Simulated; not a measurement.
# Li on Ag(111): change of the work function

Aim: the work function of Ag(111) at several coverages of Li (fcc site), and the dipole that each adsorbate carries.

Method: plane-wave DFT, PBE, built-in PAW.

## (1) Set-up

The cell holds 4 atoms: 4 Ag. Its edges and angles: a = 2.892 Å, b = 2.892 Å, c = 25.084 Å, α = 90.0°, β = 90.0°, γ = 60.0°. Vacuum lies along c.

## (2) The clean slab

The bare slab comes first, as the zero from which every change is counted. The two lowest layers are held at bulk places and the upper ones relax. The dipole correction removes the false field that a one-sided slab makes across the periodic vacuum, so each face gets a flat vacuum level of its own.

Contents of input.yaml:

```yaml
crystal:
  lattice:
    - [2.8920667351, 0.0, 0.0]
    - [1.4460333675, 2.504603262, 0.0]
    - [0.0, 0.0, 25.084087803]
  atoms:
    - { symbol: Ag, position: [0.0, 0.0, 0.3587931947] }
    - { symbol: Ag, position: [0.3333333333, 0.3333333333, 0.4529310649] }
    - { symbol: Ag, position: [0.6666666667, 0.6666666667, 0.5470689351] }
    - { symbol: Ag, position: [0.0, 0.0, 0.6412068053] }
kpoints:
  mp_grid: { grid: [12, 12, 1] }
hamiltonian:
  xc: pbe
scf:
  occupations: { method: fermi_dirac, width: 0.1 }
  convergence: { dr2_threshold: 1.0e-08 }
efield:
  axis: 3
  dipole_correction: true
  ramp_position: 0.97
  ramp_width: 0.06
relax:
  f_tol: 0.02
  max_steps: 60
  constraints: [{ sites: [0, 1] }]
output:
  write_potential: true
  write_density: true
  volumetric_format: npy
```

The run is started by

```sh
dft run input.yaml --threads 4 --pin off --max-ram 16384MiB --backend cpu --events-out ev --progress --plain --runs-dir out
```

Numbers of over 12 decimals in the logs are rounded to 6 here.

The log of the run:

```text
Engine: dft, aarch64-unknown-linux-gnu
Pseudopotentials: kind: paw
Pseudopotential: Ag, paw, valence charge 19, recommended cutoff 420 eV (normal), Ag.paw
Functional definition: PBE
  parameter kappa = 0.804
  parameter beta = 0.066725
  exchange = pbe_x(kappa = kappa, mu = beta*pi^2/3)
  correlation = pbe_c(beta = beta)
Crystal: 4 atoms, lattice volume = 181.696 Å³
Basis set: ecut = 420 eV, 3551 PW (Γ), exchange–correlation on 40×40×360 points (8 copies of the dense FFT grid, shifted against one another)
Bands: 46, of which v1, the nominal top of the filled ones, is band 38 counted from 1 (37 counted from 0)
Symmetry: 6 space group operations
k-points: 19 of 144 (time reversal used)
Non-local potential: Ag, projectors of the file, l = 0: 3, l = 1: 2, l = 2: 2, l = 3: 1
PAW form: soft (Blöchl's): semilocal exchange-correlation on the pseudo side does not see the compensation charge
PAW one-centre angular grid: Ag, 590 points (default); XC on 64 Gauss nodes
Initial density: superposition of atomic densities (neutral atoms: chi_scale 0, normalization atom), corrected by the library's trained network
Initial wavefunctions: pseudopotential atomic-orbital guess
Functional: x = pbe(κ = 0.804, μ = 0.219515), c = pbe(β = 0.066725)
SCF iter   1: F=—  HF=-30361.536039 eV  |F-HF|=—  |Δ(HF+E_count)|=         —  Δρ=1.43e-3  dr2=2.13e-2  ethr=1.77e-3  p=0.000 e·Å  D=4.57e-14 V/Å  ΔV_dip=-0.00 eV  dr2_dipole=1.51e-9  V_vac-E_F(+/−)=4.39/4.39 eV  ⟨swp⟩=7.4  Hψ=3672  notcnv=0  defer=12
efield: sawtooth ramp at fractional position 0.9700 (set: `efield.ramp_position`, or a place that a band, a saddle search or an elastic batch's reference lends), width 0.0600; the density the first Hamiltonian is built on has a dipole p = 0.000 e·Å; the dipole correction subtracts the counter field D = 4.57e-14 V/Å, which shifts the + side's vacuum level by -0.00 eV against the − side's; the planar-averaged density in the ramp window peaks in size at 3.3e-6 e/Å³
preconditioner: auto → LDOS  [metal: Δε(μ)=0.132 eV  Ē_g=9.346 eV  σ=0.100 eV  W_gap=0.32  n_scr=18 (ndim 8)  ℏωp=18.3 eV  f_vac=0.583  D(μ)=0.82/eV (n_scr^D=6)  β→1.0]
SCF iter   2: F=—  HF=-30361.540494 eV  |F-HF|=—  |Δ(HF+E_count)|=   4.46e-3  Δρ=1.71e-3  dr2=1.09e-2  ethr=2.80e-5  p=-0.000 e·Å  D=-9.70e-6 V/Å  ΔV_dip=0.00 eV  dr2_dipole=2.60e-10  V_vac-E_F(+/−)=4.43/4.43 eV  ⟨swp⟩=2.2  Hψ=1740  notcnv=0  defer=25
SCF iter   3: F=—  HF=-30361.538916 eV  |F-HF|=—  |Δ(HF+E_count)|=   1.58e-3  Δρ=5.15e-4  dr2=3.95e-4  ethr=1.43e-5  p=-0.000 e·Å  D=-2.40e-6 V/Å  ΔV_dip=0.00 eV  dr2_dipole=6.36e-10  V_vac-E_F(+/−)=4.45/4.45 eV  ⟨swp⟩=2.0  Hψ=1312  notcnv=0  defer=25
SCF iter   4: F=—  HF=-30361.538833 eV  |F-HF|=—  |Δ(HF+E_count)|=   8.26e-5  Δρ=7.08e-5  dr2=1.22e-5  ethr=5.20e-7  p=-0.000 e·Å  D=-1.66e-6 V/Å  ΔV_dip=0.00 eV  dr2_dipole=2.09e-10  V_vac-E_F(+/−)=4.45/4.45 eV  ⟨swp⟩=3.2  Hψ=1672  notcnv=0  defer=25
SCF iter   5: F=—  HF=-30361.538818 eV  |F-HF|=—  |Δ(HF+E_count)|=   1.50e-5  Δρ=2.65e-5  dr2=1.77e-6  ethr=1.60e-8  p=-0.000 e·Å  D=-4.26e-8 V/Å  ΔV_dip=0.00 eV  dr2_dipole=2.43e-12  V_vac-E_F(+/−)=4.45/4.45 eV  ⟨swp⟩=2.6  Hψ=1527  notcnv=0  defer=25
SCF iter   6: F=—  HF=-30361.538866 eV  |F-HF|=—  |Δ(HF+E_count)|=   4.84e-5  Δρ=9.20e-6  dr2=1.40e-7  ethr=2.33e-9  p=0.000 e·Å  D=9.11e-8 V/Å  ΔV_dip=-0.00 eV  dr2_dipole=3.10e-13  V_vac-E_F(+/−)=4.46/4.46 eV  ⟨swp⟩=2.1  Hψ=1220  notcnv=0  defer=25
SCF iter   7: F=—  HF=-30361.538866 eV  |F-HF|=—  |Δ(HF+E_count)|=   3.56e-8  Δρ=3.14e-6  dr2=2.09e-8  ethr=1.84e-10  p=0.000 e·Å  D=3.63e-8 V/Å  ΔV_dip=-0.00 eV  dr2_dipole=4.86e-13  V_vac-E_F(+/−)=4.46/4.46 eV  ⟨swp⟩=2.4  Hψ=1593  notcnv=0  defer=25
SCF iter   8: F=-30361.538866 eV  HF=-30361.538866 eV  |F-HF|=2.70e-9  |Δ(HF+E_count)|=   5.37e-9  Δρ=6.78e-7  dr2=5.63e-10  ethr=1.32e-11  p=-0.000 e·Å  D=-3.59e-9 V/Å  ΔV_dip=0.00 eV  dr2_dipole=3.26e-14  V_vac-E_F(+/−)=4.46/4.46 eV  ⟨swp⟩=8.7  Hψ=5215  notcnv=0
SCF 1 converged in 8 iterations: F = -30361.538866 eV  dr2 = 5.63e-10
  greatest PAW one-centre occupation: 1.000 electrons in one spin orbital (limit 2), on the Ag atom at site 1 (counted from 0), in its partial waves of l = 0
relax step   1: F+E_penalty+E_count = -30361.53886649 eV  Δ(F+E_penalty+E_count) = +0.000e0 eV  max|allowed force component| = 1.394e-1 eV/Å  Δτ_max = 0.0000 Å  (8 SCF iters, accepted)
Initial density: handed on by an earlier stage of this run
Initial wavefunctions: those handed on with the density
iter 1 solved again at ethr=1.65e-5 eV; its pass at ethr=3.10e-3 eV (dr2=1.25e-2 eV) is discarded
SCF iter   1: F=—  HF=-30361.545693 eV  |F-HF|=—  |Δ(HF+E_count)|=         —  Δρ=2.56e-3  dr2=1.12e-2  ethr=1.65e-5  p=-0.000 e·Å  D=-2.39e-8 V/Å  ΔV_dip=0.00 eV  dr2_dipole=8.08e-5  V_vac-E_F(+/−)=4.45/4.45 eV  ⟨swp⟩=2.0  Hψ=3443  notcnv=0  defer=33
efield: sawtooth ramp at fractional position 0.9700 (set: `efield.ramp_position`, or a place that a band, a saddle search or an elastic batch's reference lends), width 0.0600; the density the first Hamiltonian is built on has a dipole p = -0.000 e·Å; the dipole correction subtracts the counter field D = -2.39e-8 V/Å, which shifts the + side's vacuum level by +0.00 eV against the − side's; the planar-averaged density in the ramp window peaks in size at 6.5e-7 e/Å³
preconditioner: auto → LDOS  [metal: Δε(μ)=0.209 eV  Ē_g=9.267 eV  σ=0.100 eV  W_gap=0.48  n_scr=18 (ndim 8)  ℏωp=18.3 eV  f_vac=0.579  D(μ)=0.92/eV (n_scr^D=6)  β→1.0]
SCF iter   2: F=—  HF=-30361.545710 eV  |F-HF|=—  |Δ(HF+E_count)|=   1.70e-5  Δρ=2.20e-3  dr2=1.62e-2  ethr=1.47e-5  p=0.001 e·Å  D=1.26e-3 V/Å  ΔV_dip=-0.03 eV  dr2_dipole=1.53e-3  V_vac-E_F(+/−)=4.40/4.43 eV  ⟨swp⟩=2.1  Hψ=1485  notcnv=0  defer=33
SCF iter   3: F=—  HF=-30361.542220 eV  |F-HF|=—  |Δ(HF+E_count)|=   3.49e-3  Δρ=4.16e-4  dr2=3.20e-4  ethr=1.47e-5  p=-0.002 e·Å  D=-1.87e-3 V/Å  ΔV_dip=0.05 eV  dr2_dipole=4.02e-5  V_vac-E_F(+/−)=4.49/4.44 eV  ⟨swp⟩=2.0  Hψ=1399  notcnv=0  defer=33
SCF iter   4: F=—  HF=-30361.542196 eV  |F-HF|=—  |Δ(HF+E_count)|=   2.40e-5  Δρ=2.30e-4  dr2=1.11e-4  ethr=4.21e-7  p=-0.001 e·Å  D=-1.01e-3 V/Å  ΔV_dip=0.03 eV  dr2_dipole=2.24e-7  V_vac-E_F(+/−)=4.47/4.44 eV  ⟨swp⟩=2.2  Hψ=1528  notcnv=0  defer=33
SCF iter   5: F=—  HF=-30361.542168 eV  |F-HF|=—  |Δ(HF+E_count)|=   2.84e-5  Δρ=3.25e-5  dr2=3.43e-6  ethr=1.46e-7  p=-0.001 e·Å  D=-1.14e-3 V/Å  ΔV_dip=0.03 eV  dr2_dipole=7.57e-7  V_vac-E_F(+/−)=4.47/4.44 eV  ⟨swp⟩=2.0  Hψ=1327  notcnv=0  defer=33
SCF iter   6: F=—  HF=-30361.542212 eV  |F-HF|=—  |Δ(HF+E_count)|=   4.44e-5  Δρ=1.26e-5  dr2=3.00e-7  ethr=4.51e-9  p=-0.001 e·Å  D=-1.17e-3 V/Å  ΔV_dip=0.03 eV  dr2_dipole=8.95e-9  V_vac-E_F(+/−)=4.47/4.44 eV  ⟨swp⟩=2.0  Hψ=1297  notcnv=0  defer=33
SCF iter   7: F=—  HF=-30361.542212 eV  |F-HF|=—  |Δ(HF+E_count)|=   9.42e-8  Δρ=3.85e-6  dr2=3.53e-8  ethr=3.94e-10  p=-0.001 e·Å  D=-1.17e-3 V/Å  ΔV_dip=0.03 eV  dr2_dipole=3.57e-12  V_vac-E_F(+/−)=4.47/4.44 eV  ⟨swp⟩=2.0  Hψ=1501  notcnv=0  defer=33
SCF iter   8: F=-30361.542212 eV  HF=-30361.542212 eV  |F-HF|=3.05e-9  |Δ(HF+E_count)|=   2.53e-8  Δρ=8.96e-7  dr2=1.20e-9  ethr=1.32e-11  p=-0.001 e·Å  D=-1.16e-3 V/Å  ΔV_dip=0.03 eV  dr2_dipole=2.29e-11  V_vac-E_F(+/−)=4.47/4.44 eV  ⟨swp⟩=9.0  Hψ=5321  notcnv=0
SCF 2 converged in 8 iterations: F = -30361.542212 eV  dr2 = 1.20e-9
relax step   2: F+E_penalty+E_count = -30361.54221216 eV  Δ(F+E_penalty+E_count) = -3.346e-3 eV  max|allowed force component| = 5.879e-2 eV/Å  Δτ_max = 0.1208 Å  (8 SCF iters, accepted)
SCF iter   1: F=—  HF=-30361.543977 eV  |F-HF|=—  |Δ(HF+E_count)|=         —  Δρ=9.71e-4  dr2=1.77e-3  ethr=2.01e-5  p=-0.001 e·Å  D=-1.16e-3 V/Å  ΔV_dip=0.03 eV  dr2_dipole=5.25e-5  V_vac-E_F(+/−)=4.48/4.45 eV  ⟨swp⟩=3.8  Hψ=2048  notcnv=0  defer=33
efield: sawtooth ramp at fractional position 0.9700 (set: `efield.ramp_position`, or a place that a band, a saddle search or an elastic batch's reference lends), width 0.0600; the density the first Hamiltonian is built on has a dipole p = -0.001 e·Å; the dipole correction subtracts the counter field D = -1.16e-3 V/Å, which shifts the + side's vacuum level by +0.03 eV against the − side's; the planar-averaged density in the ramp window peaks in size at 7.8e-7 e/Å³
preconditioner: auto → LDOS  [metal: Δε(μ)=0.206 eV  Ē_g=9.288 eV  σ=0.100 eV  W_gap=0.47  n_scr=18 (ndim 8)  ℏωp=18.3 eV  f_vac=0.581  D(μ)=0.89/eV (n_scr^D=6)  β→1.0]
SCF iter   2: F=—  HF=-30361.544031 eV  |F-HF|=—  |Δ(HF+E_count)|=   5.33e-5  Δρ=9.28e-4  dr2=2.53e-3  ethr=2.33e-6  p=-0.002 e·Å  D=-1.70e-3 V/Å  ΔV_dip=0.04 eV  dr2_dipole=3.84e-5  V_vac-E_F(+/−)=4.50/4.46 eV  ⟨swp⟩=2.7  Hψ=1897  notcnv=0  defer=33
SCF iter   3: F=—  HF=-30361.543457 eV  |F-HF|=—  |Δ(HF+E_count)|=   5.73e-4  Δρ=1.90e-4  dr2=6.10e-5  ethr=2.33e-6  p=-0.001 e·Å  D=-6.14e-4 V/Å  ΔV_dip=0.02 eV  dr2_dipole=4.87e-6  V_vac-E_F(+/−)=4.47/4.45 eV  ⟨swp⟩=2.0  Hψ=1396  notcnv=0  defer=33
SCF iter   4: F=—  HF=-30361.543444 eV  |F-HF|=—  |Δ(HF+E_count)|=   1.35e-5  Δρ=8.92e-5  dr2=1.40e-5  ethr=8.03e-8  p=-0.001 e·Å  D=-8.67e-4 V/Å  ΔV_dip=0.02 eV  dr2_dipole=8.57e-9  V_vac-E_F(+/−)=4.47/4.45 eV  ⟨swp⟩=2.5  Hψ=1546  notcnv=0  defer=33
SCF iter   5: F=—  HF=-30361.543441 eV  |F-HF|=—  |Δ(HF+E_count)|=   2.96e-6  Δρ=1.46e-5  dr2=9.74e-7  ethr=1.84e-8  p=-0.001 e·Å  D=-8.27e-4 V/Å  ΔV_dip=0.02 eV  dr2_dipole=2.55e-7  V_vac-E_F(+/−)=4.47/4.45 eV  ⟨swp⟩=2.0  Hψ=1332  notcnv=0  defer=33
SCF iter   6: F=—  HF=-30361.543462 eV  |F-HF|=—  |Δ(HF+E_count)|=   2.13e-5  Δρ=4.76e-6  dr2=6.36e-8  ethr=1.28e-9  p=-0.001 e·Å  D=-8.00e-4 V/Å  ΔV_dip=0.02 eV  dr2_dipole=9.83e-9  V_vac-E_F(+/−)=4.47/4.45 eV  ⟨swp⟩=2.0  Hψ=1200  notcnv=0  defer=33
SCF iter   7: F=—  HF=-30361.543462 eV  |F-HF|=—  |Δ(HF+E_count)|=   2.79e-8  Δρ=1.89e-6  dr2=1.05e-8  ethr=1.32e-11  p=-0.001 e·Å  D=-7.97e-4 V/Å  ΔV_dip=0.02 eV  dr2_dipole=1.56e-11  V_vac-E_F(+/−)=4.47/4.45 eV  ⟨swp⟩=9.1  Hψ=5612  notcnv=0
SCF iter   8: F=-30361.543462 eV  HF=-30361.543462 eV  |F-HF|=1.14e-9  |Δ(HF+E_count)|=   4.16e-9  Δρ=4.66e-7  dr2=2.72e-10  ethr=1.32e-11  p=-0.001 e·Å  D=-7.96e-4 V/Å  ΔV_dip=0.02 eV  dr2_dipole=1.28e-13  V_vac-E_F(+/−)=4.47/4.45 eV  ⟨swp⟩=8.2  Hψ=5047  notcnv=0
SCF 3 converged in 8 iterations: F = -30361.543462 eV  dr2 = 2.72e-10
relax step   3: F+E_penalty+E_count = -30361.54346218 eV  Δ(F+E_penalty+E_count) = -1.250e-3 eV  max|allowed force component| = 3.526e-3 eV/Å  Δτ_max = 0.0437 Å  (8 SCF iters, accepted)
NSCF: frozen V_eff on 19 k-points
the band table was solved once a step of the walk had ended and its energy, with any forces and stress, was formed, with the checks that follow a solve (4634 applications of the Hamiltonian). They found nothing against the state; the energy, forces and stress were not computed again (output.eigenvalues in the input reference)
SCF converged after 8 iterations
Free energy (F): -30361.543462 eV
Harris-Foulkes:  -30361.543462 eV  (|F-HF|=1.14e-9)
Internal energy: -30361.511446 eV  (E = F + TS)
E sigma→0 (E₀):  -30361.527454 eV
Entropy (-TS):   -0.032016 eV (-8.004 meV/atom)
Fermi energy:    3.774940 eV
Dipole field:    D = -0.000797 V/Å  (p = -0.000800 e·Å, saw-weighted, corrected)
Work function:   Φ+ = 4.4694 eV   Φ− = 4.4494 eV
Levels:          The Fermi level and band energies are counted from a zero that moves with the ramp; work functions are not
--- Per-component energies (eV) ---
  E_band       = -1960.547772
  E_kinetic    = 2109.099074
  E_local      = -128020.276721  (includes V_loc(G=0)·N_el)
  E_nonlocal   = 320.756909
  E_hartree    = 63107.808712
  E_xc         = -738.272181
  E_vxc        = -937.843934  (∫ρ·V_xc dr)
  E_paw        = -15609.056264  (= ΣΔE_a)
  E_vpaw       = -1647.903651  (= ΣTr[D̂ρ^β])
  E_aug_tail   = 0.001306  (compensation charges beyond the density's cutoff)
  E_efield     = 0.000000  (sawtooth field / dipole correction)
  E_vefield    = 0.001582  (∫n·V_field dr)
  E_ewald      = 48468.427718
  E_smearing   = -0.032016  (= −TS)
  E_closure    = -0.000000  (closes the sum)
  Σ components = -30361.543462   (vs F -30361.543462, Δ=0.00e0)
--- Forces (eV/Å), atoms counted from 1 ---
  atom   1  Ag    -0.00000000     0.00000000    -0.13252267
  atom   2  Ag     0.00000000    -0.00000000     0.12981901
  atom   3  Ag    -0.00000000    -0.00000000     0.00352623
  atom   4  Ag    -0.00000000     0.00000000    -0.00082127
  max |Σ_I F_I| component: 1.31e-6 eV/Å
--- Band table (eV; the first three rows and the last of 19) ---
  k-point 0: bands = [... 34 lower, 0.3804, 0.4880, 0.4880, 0.7234, 0.7234, 2.7357, 3.9494, 7.7601, ... 4 higher]
  k-point 1: bands = [... 34 lower, 0.3192, 0.4035, 0.4876, 0.7293, 1.0045, 3.0032, 4.3438, 7.8970, ... 4 higher]
  k-point 2: bands = [... 34 lower, 0.1786, 0.4121, 0.4831, 0.7430, 1.5725, 3.6517, 5.3129, 8.3086, ... 4 higher]
  k-point 18: bands = [... 34 lower, 0.6631, 0.6714, 7.1502, 7.3285, 7.3357, 8.0731, 8.0825, 8.4313, ... 4 higher]
--- Relaxed structure (3 steps of the walk, 3 accepted, 0 SCFs on fresh bases) ---
  F+E_penalty+E_count = -30361.54346218 eV   max|allowed force component| = 3.526e-3 eV/Å
  atoms:
    - { symbol: Ag, position: [0.0, 0.0, 0.3587931947] }
    - { symbol: Ag, position: [0.333333, 0.333333, 0.452931] }
    - { symbol: Ag, position: [0.666667, 0.666667, 0.548158] }
    - { symbol: Ag, position: [2.5445411143007138e-18, -1.1400014308197316e-18, 0.644283] }
```

Wall time 11 s (4 threads of Arm Neoverse V1, shared host); peak memory 0.51 GiB.

Step by step:

```
step  energy less that of the first step (eV)  largest force component (eV/Å)
   1                                   0.0000                          0.1394
   2                                  -0.0033                          0.0588
   3                                  -0.0046                          0.0035
```

Forces are held to the 6 operations that the run works with; a distortion that breaks them can't arise in this run.

The atoms that moved most (Å):

| atom | dx | dy | dz | length |
| --- | --- | --- | --- | --- |
| Ag4 | 0.000 | 0.000 | 0.077 | 0.077 |
| Ag3 | 0.000 | 0.000 | 0.027 | 0.027 |

Final coordinates:

```cif
data_structure
_symmetry_space_group_name_H-M 'P 1'
_symmetry_Int_Tables_number 1
_cell_length_a 2.8921
_cell_length_b 2.8921
_cell_length_c 25.0841
_cell_angle_alpha 90.000
_cell_angle_beta 90.000
_cell_angle_gamma 60.000
_cell_volume 181.70
loop_
_atom_site_label
_atom_site_type_symbol
_atom_site_fract_x
_atom_site_fract_y
_atom_site_fract_z
_atom_site_occupancy
Ag1 Ag 0.00000 0.00000 0.35879 1
Ag2 Ag 0.33333 0.33333 0.45293 1
Ag3 Ag 0.66667 0.66667 0.54816 1
Ag4 Ag 0.00000 0.00000 0.64428 1
```

Numbers from this step:

* energy at zero smearing: -30361.5275 eV
* work function, upper face: 4.469 eV
* dipole along the normal: -8.00e-4 e·Å

Running mean over 2.361 Å of the planar mean; the ramp of the sawtooth is left out. Electron's electrostatic potential energy less the Fermi level against z:

```
z (Å)  electron's electrostatic potential energy less the Fermi level (eV)
  3.5                                                                 4.45
  4.0                                                                 4.45
  4.5                                                                 4.45
  5.0                                                                 4.44
  5.5                                                                 4.43
  6.0                                                                 4.38
  6.5                                                                 4.19
  7.0                                                                 3.48
  7.5                                                                 1.20
  8.0                                                                -2.25
  8.5                                                                -4.95
  9.0                                                                -5.85
  9.5                                                                -6.00
 10.0                                                                -6.03
 10.5                                                                -6.04
 11.0                                                                -6.05
 11.5                                                                -6.03
 12.0                                                                -5.92
 12.5                                                                -5.85
 13.0                                                                -5.89
 13.5                                                                -5.99
 14.0                                                                -5.97
 14.5                                                                -5.78
 15.0                                                                -5.68
 15.5                                                                -5.78
 16.0                                                                -5.86
 16.5                                                                -5.38
 17.0                                                                -3.28
 17.5                                                                0.148
 18.0                                                                 2.97
 18.5                                                                 4.08
 19.0                                                                 4.36
 19.5                                                                 4.44
 20.0                                                                 4.46
 20.5                                                                 4.47
 21.0                                                                 4.47
 21.5                                                                 4.47
 22.0                                                                 4.47
```

The relaxation took 3 steps and lowered the energy by 0.0046 eV; the largest force on the free atoms ends at 0.0035 eV/Å.

The work function of the upper face is 4.47 eV.

[end of part 1 of 4]

[Logs are printed without paths, hosts, clocks, repeated set-up lines and the standing remarks that a program may print on its own settings, such as how far it seeks lower states.]

[Hosts, paths, dates, database ids (printed as entryN), source tags and the programs' standing remarks are cut or masked in the printed files.]

[Maps of the electrostatic potential energy from the program leave out the sawtooth potential of an applied field or a dipole correction, so their vacuum need not be flat; planar profiles and work functions include it.]
